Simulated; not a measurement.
# The 1T-PbSeTe monolayer between two gates

Wanted: Fermi level and gate voltage of the 1T-PbSeTe monolayer as it is charged.

Program: an electronic-structure code. Level of theory: plane-wave DFT, PBE-D3(BJ), built-in PAW. Results are calculated unless marked as measured.

### 1. The starting structure

The cell holds 3 atoms: 1 Te, 1 Pb and 1 Se. Cell: a = 3.750 Å, b = 3.750 Å, c = 36.953 Å, α = 90.0°, β = 90.0°, γ = 120.0°. Vacuum lies along c.

### 2. Relaxation

The starting cell is a guess, so the in-plane lattice and the atoms are relaxed first, with the slab cut off from its images along the normal.

The input, input.yaml:

```yaml
crystal:
  lattice:
    - [3.749942, 0.0, 0.0]
    - [-1.874971, 3.2475450347, 0.0]
    - [0.0, 0.0, 36.9533331014]
  atoms:
    - { symbol: Te, position: [0.6666666667, 0.3333333333, 0.4600396926] }
    - { symbol: Pb, position: [0.0, 0.0, 0.5043278309] }
    - { symbol: Se, position: [0.3333333333, 0.6666666667, 0.5399603074] }
  periodic: [true, true, false]
kpoints:
  mp_grid: { grid: [12, 12, 1] }
hamiltonian:
  xc: pbe
  dispersion: d3bj
scf:
  occupations: { method: fermi_dirac, width: 0.05 }
  convergence: { dr2_threshold: 1.0e-09 }
relax:
  f_tol: 0.004
  max_steps: 90
  cell: {}
output:
  write_potential: true
  write_density: true
  volumetric_format: npy
```

On the command line:

```sh
$ dft run input.yaml --threads 8 --pin off --max-ram 12288MiB --backend cpu --events-out ev --progress --plain --runs-dir out
```

Numbers of over 12 decimals in the logs are rounded to 6 here.

The program printed:

```text
Warning: relax.cell: scf.convergence.dr2_threshold = 1e-9 eV is looser than the 1.78796160008e-10 eV advised for a relaxation that steers and ends on the stress (1e-10 eV for each atom of the cell: 3, times the square of relax.cell.stress_2d_tol = 0.05 N/m over 13.0 Å (the atoms' height at the walk's start and 5 Å past either face), 3.860e-2 GPa, over a crystal's default 0.05). What an SCF threshold leaves in a stress goes as its square root, and in the free energy as the threshold itself, and one threshold admits the most on a small cell: [figures from the program's tests cut] Set scf.convergence.dr2_threshold to 1.78796160008e-10 eV or tighter. [rest of the remark cut]
Engine: dft, x86_64-unknown-linux-gnu
Pseudopotentials: kind: paw
Pseudopotential: Te, paw, valence charge 16, recommended cutoff 420 eV (normal), Te.paw
Pseudopotential: Pb, paw, valence charge 14, recommended cutoff 420 eV (normal), Pb.paw
Pseudopotential: Se, paw, valence charge 16, recommended cutoff 420 eV (normal), Se.paw
Functional definition: PBE
  parameter kappa = 0.804
  parameter beta = 0.066725
  exchange = pbe_x(kappa = kappa, mu = beta*pi^2/3)
  correlation = pbe_c(beta = beta)
Crystal: 3 atoms, lattice volume = 450.022 Å³
Basis set: ecut = 420 eV, 8835 PW (Γ), exchange–correlation on 54×54×500 points (8 copies of the dense FFT grid, shifted against one another)
Bands: 28, of which v1, the nominal top of the filled ones, is band 23 counted from 1 (22 counted from 0)
Symmetry: 6 space group operations
Space group: P3m1 (ITA 156), of the structure as read, at distance tolerance 7.7e-5 Å
k-points: 19 of 144 (time reversal used)
Non-local potential: Te, projectors of the file, l = 0: 2, l = 1: 2, l = 2: 2, l = 3: 2
Non-local potential: Pb, projectors of the file, l = 0: 2, l = 1: 2, l = 2: 2, l = 3: 2
Non-local potential: Se, projectors of the file, l = 0: 2, l = 1: 2, l = 2: 3, l = 3: 1
PAW form: soft (Blöchl's): semilocal exchange-correlation on the pseudo side does not see the compensation charge
PAW one-centre angular grid: Te, 590 points (default); XC on 64 Gauss nodes
PAW one-centre angular grid: Pb, 590 points (default); XC on 64 Gauss nodes
PAW one-centre angular grid: Se, 590 points (default); XC on 64 Gauss nodes
Initial density: superposition of atomic densities (neutral atoms: chi_scale 0, normalization atom), corrected by the library's trained network
Initial wavefunctions: pseudopotential atomic-orbital guess
Functional: x = pbe(κ = 0.804, μ = 0.219515), c = pbe(β = 0.066725)
SCF iter   1: F=—  HF=-24353.794039 eV  |F-HF|=—  |Δ(HF+E_count)|=         —  Δρ=1.05e-3  dr2=8.45e-3  ethr=1.77e-3  ⟨swp⟩=19.8  Hψ=4983  notcnv=0
preconditioner: auto → LDOS  [metal: Δε(μ)=0.111 eV  Ē_g=14.624 eV  σ=0.050 eV  W_gap=0.44  n_scr=20 (ndim 8)  ℏωp=8.9 eV  f_vac=0.809  D(μ)=1.01/eV (n_scr^D=6)  β→1.0]
SCF iter   2: F=—  HF=-24353.799270 eV  |F-HF|=—  |Δ(HF+E_count)|=   5.23e-3  Δρ=5.48e-4  dr2=3.77e-3  ethr=1.84e-5  ⟨swp⟩=4.6  Hψ=1765  notcnv=0  defer=4
SCF iter   3: F=—  HF=-24353.798562 eV  |F-HF|=—  |Δ(HF+E_count)|=   7.08e-4  Δρ=2.43e-4  dr2=7.18e-4  ethr=8.20e-6  ⟨swp⟩=2.9  Hψ=1039  notcnv=0  defer=4
SCF iter   4: F=—  HF=-24353.798445 eV  |F-HF|=—  |Δ(HF+E_count)|=   1.17e-4  Δρ=4.75e-5  dr2=1.92e-5  ethr=1.56e-6  ⟨swp⟩=2.8  Hψ=1012  notcnv=0  defer=4
SCF iter   5: F=—  HF=-24353.798415 eV  |F-HF|=—  |Δ(HF+E_count)|=   2.95e-5  Δρ=1.37e-5  dr2=1.33e-6  ethr=4.18e-8  ⟨swp⟩=3.3  Hψ=1162  notcnv=0  defer=4
SCF iter   6: F=—  HF=-24353.798399 eV  |F-HF|=—  |Δ(HF+E_count)|=   1.58e-5  Δρ=3.79e-6  dr2=4.51e-8  ethr=2.90e-9  ⟨swp⟩=3.2  Hψ=1193  notcnv=0  defer=4
SCF iter   7: F=—  HF=-24353.798399 eV  |F-HF|=—  |Δ(HF+E_count)|=   1.87e-7  Δρ=1.33e-6  dr2=2.37e-8  ethr=9.80e-11  ⟨swp⟩=4.7  Hψ=1512  notcnv=0  defer=4
SCF iter   8: F=—  HF=-24353.798399 eV  |F-HF|=—  |Δ(HF+E_count)|=   1.99e-9  Δρ=4.70e-7  dr2=1.79e-9  ethr=5.14e-11  ⟨swp⟩=2.2  Hψ=770  notcnv=0  defer=4
SCF iter   9: F=-24353.798399 eV  HF=-24353.798399 eV  |F-HF|=2.11e-9  |Δ(HF+E_count)|=   5.12e-9  Δρ=1.16e-7  dr2=1.58e-10  ethr=2.17e-12  ⟨swp⟩=12.4  Hψ=4066  notcnv=0
SCF 1 converged in 9 iterations: F = -24353.798399 eV  dr2 = 1.58e-10
  greatest PAW one-centre occupation: 1.000 electrons in one spin orbital (limit 2), on the Se atom at site 2 (counted from 0), in its partial waves of l = 2
relax step   1: F+E_penalty+E_count = -24353.79839944 eV  Δ(F+E_penalty+E_count) = +0.000e0 eV  max|allowed force component| = 5.171e0 eV/Å  Δτ_max = 0.0000 Å  P = +18.102 N/m  Ω = 450.022 Å³  fix = [c, alpha, beta]  reactions: c +0.000 N/m  (9 SCF iters, accepted)
Crystal: 3 atoms, lattice volume = 457.762 Å³
Basis set: ecut = 420 eV, 8979 PW (Γ), exchange–correlation on 54×54×500 points (8 copies of the dense FFT grid, shifted against one another)
Initial density: handed on by an earlier stage of this run
Initial wavefunctions: those handed on with the density
iter 1 solved again at ethr=1.85e-4 eV; its pass at ethr=3.10e-3 eV (dr2=8.50e-2 eV) is discarded
SCF iter   1: F=—  HF=-24355.368119 eV  |F-HF|=—  |Δ(HF+E_count)|=         —  Δρ=3.57e-3  dr2=8.48e-2  ethr=1.85e-4  ⟨swp⟩=2.9  Hψ=4057  notcnv=0
preconditioner: auto → LDOS  [metal: Δε(μ)=0.084 eV  Ē_g=14.063 eV  σ=0.050 eV  W_gap=0.40  n_scr=20 (ndim 8)  ℏωp=8.8 eV  f_vac=0.798  D(μ)=1.77/eV (n_scr^D=8)  β→1.0]
SCF iter   2: F=—  HF=-24355.356714 eV  |F-HF|=—  |Δ(HF+E_count)|=   1.14e-2  Δρ=1.28e-3  dr2=6.76e-3  ethr=1.84e-4  ⟨swp⟩=4.9  Hψ=1457  notcnv=0
SCF iter   3: F=—  HF=-24355.355734 eV  |F-HF|=—  |Δ(HF+E_count)|=   9.80e-4  Δρ=5.32e-4  dr2=2.50e-3  ethr=1.47e-5  ⟨swp⟩=2.8  Hψ=1212  notcnv=0
SCF iter   4: F=—  HF=-24355.355089 eV  |F-HF|=—  |Δ(HF+E_count)|=   6.45e-4  Δρ=1.69e-4  dr2=3.71e-4  ethr=5.43e-6  ⟨swp⟩=2.8  Hψ=1169  notcnv=0
SCF iter   5: F=—  HF=-24355.355007 eV  |F-HF|=—  |Δ(HF+E_count)|=   8.19e-5  Δρ=6.21e-5  dr2=3.64e-5  ethr=8.06e-7  ⟨swp⟩=3.0  Hψ=1120  notcnv=0
SCF iter   6: F=—  HF=-24355.355001 eV  |F-HF|=—  |Δ(HF+E_count)|=   5.50e-6  Δρ=1.52e-5  dr2=3.56e-6  ethr=7.91e-8  ⟨swp⟩=3.4  Hψ=1193  notcnv=0
SCF iter   7: F=—  HF=-24355.354985 eV  |F-HF|=—  |Δ(HF+E_count)|=   1.65e-5  Δρ=2.86e-6  dr2=3.92e-8  ethr=7.74e-9  ⟨swp⟩=3.3  Hψ=969  notcnv=0
SCF iter   8: F=—  HF=-24355.354985 eV  |F-HF|=—  |Δ(HF+E_count)|=   1.50e-7  Δρ=7.84e-7  dr2=2.68e-9  ethr=8.52e-11  ⟨swp⟩=3.5  Hψ=1319  notcnv=0
SCF iter   9: F=-24355.354985 eV  HF=-24355.354985 eV  |F-HF|=5.07e-9  |Δ(HF+E_count)|=   2.52e-8  Δρ=2.23e-7  dr2=2.19e-10  ethr=2.17e-12  ⟨swp⟩=12.2  Hψ=4091  notcnv=0
SCF 2 converged in 9 iterations: F = -24355.354985 eV  dr2 = 2.19e-10
[...]
relax step   5: F+E_penalty+E_count = -24356.08866959 eV  Δ(F+E_penalty+E_count) = -2.034e-2 eV  max|allowed force component| = 1.288e-1 eV/Å  Δτ_max = 0.0745 Å  P = -0.251 N/m  Ω = 503.854 Å³  energy of the carried Pulay correction = -1.388e-3 eV  fix = [c, alpha, beta]  reactions: c -0.000 N/m  (10 SCF iters, accepted)
relax step   6: F+E_penalty+E_count = -24356.09321273 eV  Δ(F+E_penalty+E_count) = -4.543e-3 eV  max|allowed force component| = 1.274e-1 eV/Å  Δτ_max = 0.0433 Å  P = -0.336 N/m  Ω = 500.471 Å³  energy of the carried Pulay correction = -1.305e-3 eV  fix = [c, alpha, beta]  reactions: c -0.000 N/m  (10 SCF iters, accepted)
relax step   7: F+E_penalty+E_count = -24356.09930245 eV  Δ(F+E_penalty+E_count) = -6.090e-3 eV  max|allowed force component| = 2.184e-1 eV/Å  Δτ_max = 0.0756 Å  P = -0.289 N/m  Ω = 490.921 Å³  energy of the carried Pulay correction = -1.069e-3 eV  fix = [c, alpha, beta]  reactions: c -0.000 N/m  (9 SCF iters, accepted)
relax step   8: F+E_penalty+E_count = -24356.10423649 eV  Δ(F+E_penalty+E_count) = -4.934e-3 eV  max|allowed force component| = 7.211e-2 eV/Å  Δτ_max = 0.0217 Å  P = -0.137 N/m  Ω = 485.093 Å³  energy of the carried Pulay correction = -9.221e-4 eV  fix = [c, alpha, beta]  reactions: c -0.000 N/m  (8 SCF iters, accepted)
relax step   9: F+E_penalty+E_count = -24356.10480786 eV  Δ(F+E_penalty+E_count) = -5.714e-4 eV  max|allowed force component| = 2.383e-2 eV/Å  Δτ_max = 0.0156 Å  P = +0.046 N/m  Ω = 483.190 Å³  energy of the carried Pulay correction = -8.738e-4 eV  fix = [c, alpha, beta]  reactions: c +0.000 N/m  (8 SCF iters, accepted)
relax step  10: F+E_penalty+E_count = -24356.10497854 eV  Δ(F+E_penalty+E_count) = -1.707e-4 eV  max|allowed force component| = 1.201e-3 eV/Å  Δτ_max = 0.0100 Å  P = -0.005 N/m  Ω = 483.000 Å³  energy of the carried Pulay correction = -8.690e-4 eV  fix = [c, alpha, beta]  reactions: c -0.000 N/m  (7 SCF iters, accepted)
Initial wavefunctions: pseudopotential atomic-orbital guess (no wavefunctions were taken with the density)
iter 1 solved again at ethr=2.38e-6 eV; its pass at ethr=3.10e-3 eV (dr2=1.09e-3 eV) is discarded
SCF iter   1: F=—  HF=-24356.093809 eV  |F-HF|=—  |Δ(HF+E_count)|=         —  Δρ=2.45e-4  dr2=8.81e-6  ethr=2.38e-6  ⟨swp⟩=4.4  Hψ=5329  notcnv=0
eigensolver tolerance schedule: the retry pair's looser diagonalisation over-reported the residual by 123.04 of it (diagonalisation noise at 0.10 of the residual, at the tolerance the schedule requests for it); recorded, not acted on — ethr = c·dr2/N_el stays at c = 1.0e-1
preconditioner: auto → LDOS  [metal: Δε(μ)=0.057 eV  Ē_g=13.042 eV  σ=0.050 eV  W_gap=0.28  n_scr=20 (ndim 8)  ℏωp=8.6 eV  f_vac=0.782  D(μ)=3.16/eV (n_scr^D=12)  β→1.0]
SCF iter   2: F=—  HF=-24356.105697 eV  |F-HF|=—  |Δ(HF+E_count)|=   1.19e-2  Δρ=8.97e-6  dr2=1.67e-6  ethr=1.92e-8  ⟨swp⟩=4.2  Hψ=1440  notcnv=0
SCF iter   3: F=—  HF=-24356.105663 eV  |F-HF|=—  |Δ(HF+E_count)|=   3.39e-5  Δρ=5.15e-6  dr2=1.87e-7  ethr=3.64e-9  ⟨swp⟩=2.9  Hψ=1038  notcnv=0
SCF iter   4: F=—  HF=-24356.105681 eV  |F-HF|=—  |Δ(HF+E_count)|=   1.71e-5  Δρ=2.35e-6  dr2=9.26e-8  ethr=4.07e-10  ⟨swp⟩=3.0  Hψ=1159  notcnv=0
SCF iter   5: F=—  HF=-24356.105680 eV  |F-HF|=—  |Δ(HF+E_count)|=   6.72e-7  Δρ=7.03e-7  dr2=9.01e-9  ethr=2.01e-10  ⟨swp⟩=2.1  Hψ=1030  notcnv=0
SCF iter   6: F=—  HF=-24356.105681 eV  |F-HF|=—  |Δ(HF+E_count)|=   6.84e-7  Δρ=4.66e-7  dr2=4.08e-9  ethr=1.96e-11  ⟨swp⟩=3.3  Hψ=1087  notcnv=0
SCF iter   7: F=-24356.105681 eV  HF=-24356.105681 eV  |F-HF|=3.69e-8  |Δ(HF+E_count)|=   1.00e-7  Δρ=1.25e-7  dr2=3.34e-10  ethr=2.17e-12  ⟨swp⟩=14.7  Hψ=4160  notcnv=0
SCF 11 converged in 7 iterations: F = -24356.105681 eV  dr2 = 3.34e-10
  Residual-converged pass: ⟨swp⟩=1.1  Hψ=610  notcnv=0  max |occ|·‖R‖ = 7.1e-9 eV (tolerance 1.0e-8 eV)  dr2=3.34e-10  dr2_onsite=4.83e-11  max |Δocc| = 3.5e-12
relax step  11: F+E_penalty+E_count = -24356.10568068 eV  Δ(F+E_penalty+E_count) = -7.021e-4 eV  max|allowed force component| = 1.124e-3 eV/Å  Δτ_max = 0.0000 Å  P = -0.011 N/m  Ω = 483.000 Å³  fix = [c, alpha, beta]  reactions: c -0.000 N/m  stress off target by 1.06e-2 N/m on what of the cell is left free  SCF on the basis re-selected at this cell (its energy is not comparable with the rows above)  (7 SCF iters)
basis re-selected at this cell: Δ(F+E_penalty+E_count) = -7.021e-4 eV, ΔP = -0.005 N/m vs the last step (what re-selecting the basis moved, of the pressure what is left beyond the Pulay correction that the steps carried, after the strain that the cell walked since its last selection, with what the two solves' SCF thresholds leave and, on support functions, any second-order correction that the steps lacked; it is no m [...]
WARN: The input density's exchange-correlation potential varies sharply where the density is thin. Do not read a vacuum level from v_tot or v_xc, or from such a field of the output density. On a cell that repeats whose density bears no net charge and no dipole along the vacuum's axis use v_es (v_loc + v_h of the components); under efield.dipole_correction with no amplitude use v_es + v_field, which holds any external [...]
SCF converged after 7 iterations
Free energy (F): -24356.105681 eV
Harris-Foulkes:  -24356.105681 eV  (|F-HF|=3.69e-8)
Internal energy: -24356.079768 eV  (E = F + TS)
E sigma→0 (E₀):  -24356.092724 eV
Entropy (-TS):   -0.025913 eV (-8.638 meV/atom)
Fermi energy:    -5.393794 eV
--- Per-component energies (eV) ---
  E_band       = -1327.750312
  E_kinetic    = 586.605800
  E_local      = -110766.310278  (includes V_loc(G=0)·N_el)
  E_nonlocal   = -555.216556
  E_hartree    = 55118.939264
  E_xc         = -447.261106
  E_vxc        = -332.112920  (∫ρ·V_xc dr)
  E_paw        = -16980.979499  (= ΣΔE_a)
  E_vpaw       = -498.592884  (= ΣTr[D̂ρ^β])
  E_aug_tail   = -0.000736  (compensation charges beyond the density's cutoff)
  E_ewald      = 48688.967571
  E_disp       = -0.824229  (pairwise vdW)
  E_smearing   = -0.025913  (= −TS)
  E_closure    = 0.000000  (closes the sum)
  Σ components = -24356.105681   (vs F -24356.105681, Δ=0.00e0)
--- Forces (eV/Å), atoms counted from 1 ---
  atom   1  Te     0.00000000     0.00000000     0.00112420
  atom   2  Pb     0.00000000     0.00000000    -0.00108322
  atom   3  Se    -0.00000000     0.00000000    -0.00004023
  max |Σ_I F_I| component: 7.50e-7 eV/Å
--- 2D stress c σ (N/m, compression-positive) ---
       -0.010607       0.000000       0.000000
        0.000000      -0.010607      -0.000000
        0.000000      -0.000000      -0.000000
  P = ½ c Tr σ = -0.0106 N/m
--- Band table (eV; the first three rows and the last of 19) ---
  k-point 0: bands = [... 19 lower, -5.8275, -5.8275, -5.1092, -4.4479, -4.4479, -2.0278, -0.7952, -0.7952, ... 1 higher]
  k-point 1: bands = [... 19 lower, -6.3875, -5.9271, -5.1527, -4.6197, -4.5424, -1.7070, -1.2269, -0.7158, ... 1 higher]
  k-point 2: bands = [... 19 lower, -7.1342, -6.1820, -6.0700, -4.7706, -4.5871, -1.9969, -0.9435, -0.5853, ... 1 higher]
  k-point 18: bands = [... 19 lower, -8.5360, -8.4891, -7.0232, -6.4412, -5.7572, -2.0666, -1.9633, -0.4600, ... 1 higher]
  the weakly bound empty levels are not read free of the cell's end (no_gap_told)
--- Relaxed structure (10 steps of the walk, 10 accepted, 1 SCFs on fresh bases) ---
  F+E_penalty+E_count = -24356.10568068 eV   max|allowed force component| = 1.124e-3 eV/Å   (the final SCF, on the basis selected at the relaxed cell)
  cell:  # Å, volume = 482.9997 Å³
    - [3.884913, 9.989854971744974e-18, 0]
    - [-1.942456, 3.364433, 0]
    - [0, 0, 36.9533331014]
  atoms:
    - { symbol: Te, position: [0.666667, 0.333333, 0.444322] }
    - { symbol: Pb, position: [0, 0, 0.507285] }
    - { symbol: Se, position: [0.333333, 0.666667, 0.552721] }
```

It took 46 s on 8 threads of Intel Xeon Platinum 8175M at 2.50GHz (Skylake/Cascade Lake), shared host; peak memory 1.3 GiB.

The steps of the relaxation:

```csv
step,energy less that of the first step (eV),largest force component (eV/Å),volume (Å³)
1,0.0000,5.1709,450.02
2,-1.5566,2.3844,457.76
3,-2.1509,0.8367,479.89
4,-2.2699,0.3031,498.73
5,-2.2903,0.1288,503.85
6,-2.2948,0.1274,500.47
7,-2.3009,0.2184,490.92
8,-2.3058,0.0721,485.09
9,-2.3064,0.0238,483.19
10,-2.3066,0.0012,483.00
11*,-2.3073,0.0011,483.00
```

Relaxation steps marked * repeat the geometry before them on a plane-wave basis chosen anew for their cell, so energy and pressure can jump there.

The run keeps the 6 symmetry operations that it works with, so distortions that break them were not tested.

```csv
cell as run,before,after,change
a (Å),3.750,3.885,+3.6 %
b (Å),3.750,3.885,+3.6 %
```

The atoms that moved most (Å, along periodic axes as changes of fractional coordinates times the final cell, across vacuum about the mean position):

```csv
atom,dx,dy,dz,length
Te1,0.000,0.000,-0.581,0.581
Se3,0.000,0.000,0.472,0.472
Pb2,0.000,0.000,0.109,0.109
```

Final coordinates:

```cif
data_structure
_symmetry_space_group_name_H-M 'P 1'
_symmetry_Int_Tables_number 1
_cell_length_a 3.8849
_cell_length_b 3.8849
_cell_length_c 36.9533
_cell_angle_alpha 90.000
_cell_angle_beta 90.000
_cell_angle_gamma 120.000
_cell_volume 483.00
loop_
_atom_site_label
_atom_site_type_symbol
_atom_site_fract_x
_atom_site_fract_y
_atom_site_fract_z
_atom_site_occupancy
Te1 Te 0.66667 0.33333 0.44432 1
Pb2 Pb 0.00000 0.00000 0.50729 1
Se3 Se 0.33333 0.66667 0.55272 1
```

This step gave:

* energy at zero smearing: -24356.0927 eV

The lattice constant a goes from 3.750 to 3.885 Å.

(Part 1 of 4 ends here.)

[Logs are printed without paths, hosts, clocks, repeated set-up lines and the standing remarks that a program may print on its own settings, such as how far it seeks lower states.]

[Hosts, paths, dates, database ids (printed as entryN), source tags and the programs' standing remarks are cut or masked in the printed files.]

[Maps of the electrostatic potential energy from the program leave out the sawtooth potential of an applied field or a dipole correction, so their vacuum need not be flat; planar profiles and work functions include it.]
